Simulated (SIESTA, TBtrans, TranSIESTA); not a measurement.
# Transport through two Al(100) faces with their outer planes 3.2 Å apart

How does two Al(100) faces with their outer planes 3.2 Å apart carry current as the voltage rises? The current runs along the third cell vector; the first and last atoms are layers of the leads.

Main program and level: SIESTA 5.4.2, TranSIESTA 5.4.2 and TBtrans 5.4.2; LDA, numerical atomic orbitals (DZP), PseudoDojo norm-conserving files converted to PSML; Green functions with half-infinite leads, in the first sound run; inputs show where later runs differ.

### 1. The starting structure

The cell holds 12 atoms: 12 Al. Cell: a = 2.857 Å, b = 2.857 Å, c = 25.420 Å, α = 90.0°, β = 90.0°, γ = 90.0°. Regions: left electrode layer, 4 atoms (4 Al); scattering region, 4 atoms (4 Al); right electrode layer, 4 atoms (4 Al). The structure's axis is c.

Coordinates:

```xyz
12
Lattice="2.8567 0.0000 0.0000 0.0000 2.8567 0.0000 0.0000 0.0000 25.4200" Properties=species:S:1:pos:R:3 pbc="T T T"
Al    0.0000    0.0000    1.0100
Al    1.4284    1.4284    3.0300
Al    0.0000    0.0000    5.0500
Al    1.4284    1.4284    7.0700
Al    0.0000    0.0000    9.0900
Al    1.4284    1.4284   11.1100
Al    0.0000    0.0000   14.3100
Al    1.4284    1.4284   16.3300
Al    0.0000    0.0000   18.3500
Al    1.4284    1.4284   20.3700
Al    0.0000    0.0000   22.3900
Al    1.4284    1.4284   24.4100
```

### 2. The electrode

First the electrode alone: a periodic run of one principal layer, saved for the self-energies. Its Fermi level is the reference for all that follows.

File ELEC.fdf:

```
SystemLabel ELEC
NumberOfAtoms 4
NumberOfSpecies 1
%block ChemicalSpeciesLabel
  1 13 Al
%endblock ChemicalSpeciesLabel
LatticeConstant 1.0 Ang
%block LatticeVectors
  2.856711 0.000000 0.000000
  0.000000 2.856711 0.000000
  0.000000 0.000000 8.080000
%endblock LatticeVectors
AtomicCoordinatesFormat Ang
%block AtomicCoordinatesAndAtomicSpecies
  0.000000 0.000000 1.010000 1
  1.428356 1.428356 3.030000 1
  0.000000 0.000000 5.050000 1
  1.428356 1.428356 7.070000 1
%endblock AtomicCoordinatesAndAtomicSpecies
XC.Functional LDA
XC.Authors PW92
PAO.BasisSize DZP
PAO.EnergyShift 0.01 Ry
PAO.SplitNorm 0.15
Mesh.Cutoff 250 Ry
ElectronicTemperature 300 K
Spin non-polarized
MaxSCFIterations 200
SCF.MustConverge true
SCF.DM.Tolerance 0.0001
SCF.H.Tolerance 0.001 eV
SCF.Mixer.Method Pulay
SCF.Mixer.Weight 0.05
SCF.Mixer.History 10
WriteMullikenPop 1
%block kgrid.MonkhorstPack
  10 0 0 0.0
  0 10 0 0.0
  0 0 12 0.0
%endblock kgrid.MonkhorstPack
Diag.ParallelOverK true
TS.HS.Save true
TS.DE.Save true
```

On the command line:

```sh
OMP_NUM_THREADS=1 mpirun -n 4 siesta ELEC.fdf > main.lead.out
```

The program printed:

```text
[set-up: chosen lines alone; mixer, timer, moment and ruler lines and repeats of a warning are left out throughout]
                           *  WELCOME TO SIESTA  *
reinit: Reading from file ELEC.fdf
reinit: System Label: ELEC
%block PAO.Basis                 # Define Basis set
# WARNING: This information might be incomplete!
Al                    2                    # Species label, number of l-shells
 n=3   0   2                         # n, l, Nzeta
   6.130      4.449
   1.000      1.000
 n=3   1   2 P   1                   # n, l, Nzeta, Polarization, NzetaPol
   7.953      5.877
   1.000      1.000
%endblock PAO.Basis
siesta: System type = bulk
initatomlists: Number of atoms, orbitals, and projectors:      4    52    72
redata: Spin configuration                          = none
redata: Mesh Cutoff                                 =   250.0000 Ry
redata: Max. number of SCF Iter                     =      200
Total number of electrons:    12.000000
siesta: k-grid: Number of k-points = 660
Attempting to read DM from file... Failed...
InitMesh: MESH = 30 x 30 x 80 = 72000
InitMesh: Mesh cutoff (required, used) =   250.000   270.931 Ry
[...]
iscf     Eharris(eV)        E_KS(eV)     FreeEng(eV)     dDmax    Ef(eV) dHmax(eV)
   scf:    1     -245.206377     -256.809504     -256.814032  1.647225 -4.746725  0.099708
   scf:    2     -256.810902     -256.810204     -256.814736  0.002195 -4.748691  0.094418
   scf:    3     -256.822068     -256.816317     -256.820885  0.036483 -4.784133  0.000975
   scf:    4     -256.816320     -256.816318     -256.820886  0.000224 -4.783961  0.000516
   scf:    5     -256.816323     -256.816320     -256.820886  0.000217 -4.784262  0.000016
mix: Pulay -- inversion failed, > SVD [rank/size] 2 / 4
   scf:    6     -256.816321     -256.816321     -256.820886  0.000008 -4.784273  0.000005
SCF Convergence by DM+H criterion
max |DM_out - DM_in|         :     0.0000080448
max |H_out - H_in|      (eV) :     0.0000049441
SCF cycle converged after 6 iterations
[...]
siesta: E_KS(eV) =             -256.8163
[...]
Max    0.000001    constrained
[...]
siesta: Final energy (eV):
siesta:  Band Struct. =    -111.360789
siesta:       Kinetic =      92.879126
siesta:       Hartree =       0.358422
siesta:         Edftu =       0.000000
siesta:       Eso     =       0.000000
siesta:    Ext. field =       0.000000
siesta:         Exch. =    -102.033021
siesta:         Corr. =     -18.977491
siesta:     Bulk bias =       0.000000
siesta:   Exch.-corr. =    -121.010512
siesta:  Ion-electron =     -86.315686
siesta:       Ion-ion =    -142.727669
siesta:       Ekinion =       0.000000
siesta: D3 dispersion =       0.000000
siesta:         Total =    -256.816321
siesta:         Fermi =      -4.784273
[...]
WARNING: BASIS_ENTHALPY and BASIS_HARRIS_ENTHALPY files are deprecated. They will be removed in future releases.
[...]
Mulliken Atomic Populations:
Atom #   charge [q] valence [e]  Species
     1    -0.000000    3.000000  Al
     2    -0.000000    3.000000  Al
     3     0.000000    3.000000  Al
     4     0.000000    3.000000  Al
--------------------
 Total     0.000000
[...]
Job completed
Job completed
```

Wall time 13 s (4 MPI ranks of Intel Xeon Platinum 8559C (Emerald Rapids), shared host); peak memory 0.76 GiB.

Numbers from this step:

| Quantity | Value |
| --- | --- |
| free energy | -256.8209 eV |
| Fermi energy | -4.784 eV |
| orbitals | 52 |
| largest coupling past the next principal layer | 0 eV |

SIESTA lists orbital radii in bohr. The longest on the lead's atoms, 7.95 bohr, is 4.21 Å, so two such orbitals overlap up to 8.42 Å; the nearest atoms of layers two apart are 10.30 Å apart. The projectors of the pseudopotentials let the Hamiltonian reach a little farther than the overlap.

The open system couples each principal layer to its neighbours alone. The stored Hamiltonian has no element past the next layer.

### 3. The junction at zero bias, case first run

This step: LDA, numerical atomic orbitals (DZP), PseudoDojo norm-conserving files converted to PSML; open system by non-equilibrium Green functions (TranSIESTA 5.4.2).

Now the junction itself. A periodic cycle gives a start, then the density is found from Green functions with open boundaries, summed on a complex contour that starts below the deepest valence shell.

File DEV.fdf:

```
SystemLabel DEV
NumberOfAtoms 12
NumberOfSpecies 1
%block ChemicalSpeciesLabel
  1 13 Al
%endblock ChemicalSpeciesLabel
LatticeConstant 1.0 Ang
%block LatticeVectors
  2.856711 0.000000 0.000000
  0.000000 2.856711 0.000000
  0.000000 0.000000 25.420000
%endblock LatticeVectors
AtomicCoordinatesFormat Ang
%block AtomicCoordinatesAndAtomicSpecies
  0.000000 0.000000 1.010000 1
  1.428356 1.428356 3.030000 1
  0.000000 0.000000 5.050000 1
  1.428356 1.428356 7.070000 1
  0.000000 0.000000 9.090000 1
  1.428356 1.428356 11.110000 1
  0.000000 0.000000 14.310000 1
  1.428356 1.428356 16.330000 1
  0.000000 0.000000 18.350000 1
  1.428356 1.428356 20.370000 1
  0.000000 0.000000 22.390000 1
  1.428356 1.428356 24.410000 1
%endblock AtomicCoordinatesAndAtomicSpecies
XC.Functional LDA
XC.Authors PW92
PAO.BasisSize DZP
PAO.EnergyShift 0.01 Ry
PAO.SplitNorm 0.15
Mesh.Cutoff 250 Ry
ElectronicTemperature 300 K
Spin non-polarized
MaxSCFIterations 200
SCF.MustConverge true
SCF.DM.Tolerance 0.002
SCF.H.Tolerance 0.03 eV
TS.SCF.DM.Tolerance 0.0001
TS.SCF.H.Tolerance 2.205e-04 Ry
SCF.Mixer.Method Pulay
SCF.Mixer.Weight 0.05
SCF.Mixer.History 10
WriteMullikenPop 1
%block kgrid.MonkhorstPack
  10 0 0 0.0
  0 10 0 0.0
  0 0 2 0.0
%endblock kgrid.MonkhorstPack
%block TS.Elecs
  Left
  Right
%endblock TS.Elecs
%block TS.Elec.Left
  HS ELEC.TSHS
  DM-init bulk
  chemical-potential Left
  semi-inf-direction -A3
  electrode-position 1
  bulk true
  Eta 0.0001 eV
  Out-of-core true
  tbt.Out-of-core false
%endblock TS.Elec.Left
%block TS.Elec.Right
  HS ELEC.TSHS
  DM-init bulk
  chemical-potential Right
  semi-inf-direction +A3
  electrode-position end -1
  bulk true
  Eta 0.0001 eV
  Out-of-core true
  tbt.Out-of-core false
%endblock TS.Elec.Right
%block TS.ChemPots
  Left
  Right
%endblock TS.ChemPots
%block TS.ChemPot.Left
  mu V/2
  contour.eq
    begin
      C-Left
      T-Left
    end
%endblock TS.ChemPot.Left
%block TS.Contour.C-Left
  part circle
  from -30.0 eV + V/2 to -10 kT + V/2
  points 25
  method g-legendre
%endblock TS.Contour.C-Left
%block TS.Contour.T-Left
  part tail
  from prev to inf
  points 10
  method g-fermi
%endblock TS.Contour.T-Left
%block TS.ChemPot.Right
  mu -V/2
  contour.eq
    begin
      C-Right
      T-Right
    end
%endblock TS.ChemPot.Right
%block TS.Contour.C-Right
  part circle
  from -30.0 eV - V/2 to -10 kT - V/2
  points 25
  method g-legendre
%endblock TS.Contour.C-Right
%block TS.Contour.T-Right
  part tail
  from prev to inf
  points 10
  method g-fermi
%endblock TS.Contour.T-Right
TS.Elecs.Neglect.Principal true
TS.Contours.Eq.Pole 2.5 eV
%block TS.Contours.nEq
  neq
%endblock TS.Contours.nEq
%block TS.Contour.nEq.neq
  part line
  from -|V|/2 - 5 kT to |V|/2 + 5 kT
  delta 0.02 eV
  method mid-rule
%endblock TS.Contour.nEq.neq
Diag.ParallelOverK true
SaveElectrostaticPotential true
DM.UseSaveDM true
SolutionMethod transiesta
TS.Voltage 0 eV
TS.SCF.dQ.Converge false
TS.Contours.nEq.Eta 0.005 eV
```

On the command line:

```sh
OMP_NUM_THREADS=1 mpirun -n 4 siesta DEV.fdf > main.scf0.out
```

The program printed:

```text
[set-up: chosen lines alone; mixer, timer, moment and ruler lines and repeats of a warning are left out throughout]
                           *  WELCOME TO SIESTA  *
reinit: Reading from file DEV.fdf
reinit: System Label: DEV
# WARNING: This information might be incomplete!
siesta: System type = bulk
initatomlists: Number of atoms, orbitals, and projectors:     12   156   216
redata: Spin configuration                          = none
redata: Mesh Cutoff                                 =   250.0000 Ry
redata: Max. number of SCF Iter                     =      200
Total number of electrons:    36.000000
siesta: k-grid: Number of k-points = 116
Electrode: Left has very few k-points in the semi-infinite direction, at least 20 is recommended.
ts: Voltage                                         =    0.0000 Volts
ts: Electronic temperature                          =  300.000000 K
ts: Solution method                                 =    BTD
ts:           >> Electrodes <<
ts: >> Left
ts:   Semi-infinite direction for electrode         = negative wrt. E3
ts:   Chemical shift                                =    0.000000 eV
ts:   Electronic temperature                        =  300.000000 K
ts:   Bulk H, S in electrode region                 =    T
ts: >> Right
ts:   Semi-infinite direction for electrode         = positive wrt. E3
ts:   Chemical shift                                =    0.000000 eV
ts:   Electronic temperature                        =  300.000000 K
ts:   Bulk H, S in electrode region                 =    T
ts:            >> Residual contour <<
ts:    Number of poles                              =   16
ts:          >> Equilibrium contour <<
 Left principal cell is perfect!
 Right principal cell is perfect!
Attempting to read DM, EDM from TSDE file... Failed...
Attempting to read DM from file... Failed...
transiesta: Initialization run using siesta
InitMesh: MESH = 30 x 30 x 250 = 225000
InitMesh: Mesh cutoff (required, used) =   250.000   267.320 Ry
[...]
iscf     Eharris(eV)        E_KS(eV)     FreeEng(eV)     dDmax    Ef(eV) dHmax(eV)
   scf:    1     -734.846664     -768.753121     -768.767396  1.645945 -4.680213 13.473944
   scf:    2     -748.248845     -763.952271     -763.962686  0.027472 -4.973952 34.630035
   scf:    3     -770.829769     -769.696822     -769.709419  0.014377 -4.745594  3.305010
   scf:    4     -769.764060     -769.767491     -769.780338  0.004092 -4.729435  0.706004
   scf:    5     -769.794207     -769.788386     -769.800645  0.011553 -4.797475  0.536660
   scf:    6     -767.350137     -768.996717     -769.011029  0.019904 -4.690384 13.340357
   scf:    7     -764.468422     -767.024955     -767.039738  0.021402 -4.668694 24.737284
   scf:    8     -767.051020     -767.037998     -767.052790  0.000129 -4.670048 24.676226
   scf:    9     -766.702999     -769.406499     -769.417752  0.022831 -5.084419  9.209396
mix: Pulay -- inversion failed, > SVD [rank/size] 5 / 8
   scf:   10     -769.855058     -769.799800     -769.811837  0.008975 -4.925757  0.598493
   scf:   11     -769.801569     -769.801618     -769.813720  0.000552 -4.918353  0.061918
   scf:   12     -769.801679     -769.801663     -769.813771  0.000468 -4.919870  0.125518
   scf:   13     -769.801987     -769.801834     -769.813934  0.000780 -4.925184  0.059457
   scf:   14     -769.801474     -769.801892     -769.813959  0.005159 -4.959611  0.262177
   scf:   15     -769.761504     -769.787156     -769.799068  0.001442 -4.979789  1.817364
   scf:   16     -769.788809     -769.787988     -769.799906  0.000036 -4.979303  1.765351
   scf:   17     -769.794055     -769.791117     -769.803056  0.000125 -4.976469  1.560565
   scf:   18     -769.802225     -769.802213     -769.814320  0.000963 -4.955057  0.005915
SCF Convergence by DM+H criterion
max |DM_out - DM_in|         :     0.0009630249
max |H_out - H_in|      (eV) :     0.0059148363
SCF cycle converged after 18 iterations
[...]
*  WELCOME TO TRANSIESTA  *
[...]
transiesta: Initializing bulk DM in electrodes.
[...]
transiesta: Charge distribution, target =     36.00000
Total charge                  [Q]  :     36.01982
Device                        [D]  :     10.91942
Left                          [E1] :    10.80879
Left                 / device [C1] :     1.14581
Right                         [E2] :    10.80879
Right                / device [C2] :     1.14581
Other                         [O]  :      1.19121
Excess charge                [dQ]  :  1.98170E-02
ts-q:         D        E1        C1        E2        C2         dQ
ts-q:    11.246    10.809     1.296    10.809     1.297  0.648E+00
[...]
iscf     Eharris(eV)        E_KS(eV)     FreeEng(eV)     dDmax    Ef(eV) dHmax(eV)
ts-scf:    1    -1042.821511    -1043.430826    -1043.430826  0.059198 -4.955057 12.488371
ts-q:   119.263    10.809  -109.304    10.809  -109.841 -0.113E+03
ts-scf:    2   355756.546571    59210.610885    59210.610885110.457739 -4.955057**********
ts-q:    11.232    10.809     0.911    10.809     0.930 -0.117E+00
[... further lines left out ...]
ts-q:    11.019    10.809     1.142    10.809     1.142  0.112E+00
ts-scf:   12    -1038.781649    -1038.887583    -1038.887583  0.001875 -4.955057  2.741320
ts-q:    10.964    10.809     1.126    10.809     1.136  0.351E-01
ts-scf:   13    -1037.452542    -1038.168836    -1038.168836  0.010142 -4.955057  1.377005
ts-q:    10.904    10.809     1.127    10.809     1.127 -0.336E-01
ts-scf:   14    -1036.689380    -1037.469530    -1037.469530  0.014969 -4.955057  0.791142
ts-q:    10.910    10.809     1.132    10.809     1.131 -0.177E-01
ts-scf:   15    -1037.850225    -1037.656476    -1037.656476  0.002339 -4.955057  0.488962
ts-q:    10.911    10.809     1.132    10.809     1.132 -0.162E-01
ts-scf:   16    -1037.689019    -1037.672423    -1037.672423  0.000580 -4.955057  0.435674
ts-q:    10.922    10.809     1.138    10.809     1.136  0.515E-02
ts-scf:   17    -1038.147370    -1037.908908    -1037.908908  0.003247 -4.955057  0.127529
ts-q:    10.920    10.809     1.136    10.809     1.135 -0.155E-03
ts-scf:   18    -1037.788098    -1037.849271    -1037.849271  0.000691 -4.955057  0.157181
ts-q:    10.922    10.809     1.136    10.809     1.136  0.317E-02
ts-scf:   19    -1037.922932    -1037.885845    -1037.885845  0.000869 -4.955057  0.012990
ts-q:    10.921    10.809     1.136    10.809     1.136  0.213E-02
ts-scf:   20    -1037.862853    -1037.874476    -1037.874476  0.000127 -4.955057  0.011605
ts-q:    10.921    10.809     1.136    10.809     1.136  0.293E-02
ts-scf:   21    -1037.891328    -1037.882812    -1037.882812  0.000106 -4.955057  0.008289
ts-q:    10.921    10.809     1.136    10.809     1.136  0.240E-02
ts-scf:   22    -1037.870345    -1037.876642    -1037.876642  0.000098 -4.955057  0.005339
ts-q:    10.921    10.809     1.136    10.809     1.136  0.264E-02
ts-scf:   23    -1037.882050    -1037.879318    -1037.879318  0.000036 -4.955057  0.000481
SCF Convergence by DM+H criterion
max |DM_out - DM_in|         :     0.0000364812
max |H_out - H_in|      (eV) :     0.0004808893
     Q(TS) - Q(dev)          :     0.0026440092
SCF cycle converged after 23 iterations
[...]
siesta: E_KS(eV) =             -769.7903
[...]
Max    0.486399    constrained
[...]
Max    0.486399    constrained
[...]
transiesta: Charge distribution, target =     36.00000
Total charge                  [Q]  :     36.00264
Device                        [D]  :     10.92135
Left                          [E1] :    10.80879
Left                 / device [C1] :     1.13625
Right                         [E2] :    10.80879
Right                / device [C2] :     1.13625
Other                         [O]  :      1.19121
Excess charge                [dQ]  :  2.64401E-03
[...]
siesta: Final energy (eV):
siesta:  Band Struct. =    -337.250530
siesta:       Kinetic =     274.442472
siesta:       Hartree =      52.094884
siesta:         Edftu =       0.000000
siesta:       Eso     =       0.000000
siesta:    Ext. field =       0.000000
siesta:         Exch. =    -303.874505
siesta:         Corr. =     -56.717694
siesta:     Bulk bias =       0.000000
siesta:   Exch.-corr. =    -360.592199
siesta:  Ion-electron =    -363.097678
siesta:       Ion-ion =    -372.637733
siesta:       Ekinion =       0.000000
siesta: D3 dispersion =       0.000000
siesta:         Total =    -769.790255
ts:         E-dN  =       0.000000
ts:     Band Stru =    -122.611240
ts:       Kinetic =      95.888146
ts:      Ion-elec =    -452.632416
ts:         Total =   -1037.879318
siesta:         Fermi =      -4.955057
siesta: Atomic forces (eV/Ang):
siesta:      1    0.000001    0.000001   -0.003815
siesta:      2   -0.000001   -0.000001   -0.008888
siesta:      3    0.000001    0.000001   -0.014672
siesta:      4   -0.000000   -0.000001   -0.228635
siesta:      5    0.000001    0.000001    0.013402
siesta:      6   -0.000000   -0.000000    0.486399
siesta:      7    0.000000    0.000001   -0.486213
siesta:      8   -0.000001   -0.000001   -0.013293
siesta:      9    0.000001    0.000000    0.228657
siesta:     10   -0.000001   -0.000000    0.014589
siesta:     11    0.000001    0.000001    0.008771
siesta:     12   -0.000001   -0.000001    0.003698
siesta: ----------------------------------------
siesta:    Tot    0.000000    0.000000   -0.000000
[...]
WARNING: BASIS_ENTHALPY and BASIS_HARRIS_ENTHALPY files are deprecated. They will be removed in future releases.
[...]
Mulliken Atomic Populations:
Atom #   charge [q] valence [e]  Species
     1    -0.000000    3.000000  Al
     2    -0.000018    3.000018  Al
     3     0.000044    2.999956  Al
     4     0.027453    2.972547  Al
     5     0.024196    2.975804  Al
     6    -0.053001    3.053001  Al
     7    -0.053004    3.053004  Al
     8     0.024204    2.975796  Al
     9     0.027454    2.972546  Al
    10     0.000045    2.999955  Al
    11    -0.000017    3.000017  Al
    12     0.000000    3.000000  Al
--------------------
 Total    -0.002644
[...]
Job completed
Job completed
```

Wall time 2 min (4 MPI ranks); peak memory 1 GiB.

Numbers from this step:

- orbitals: 156
- excess charge of the open region: 0.00264 e

The open region is not held to a fixed charge; it ends 0.0026 electron over neutrality, which is small.

[end of part 1 of 3]

[Logs are printed without paths, hosts, clocks, repeated set-up lines and the standing remarks that a program may print on its own settings, such as how far it seeks lower states.]

[Hosts, paths, dates, database ids (printed as entryN), source tags and the programs' standing remarks are cut or masked in the printed files.]

[The hand estimate by Mott's formula is printed only where it lies within 25 % of the full integral.]
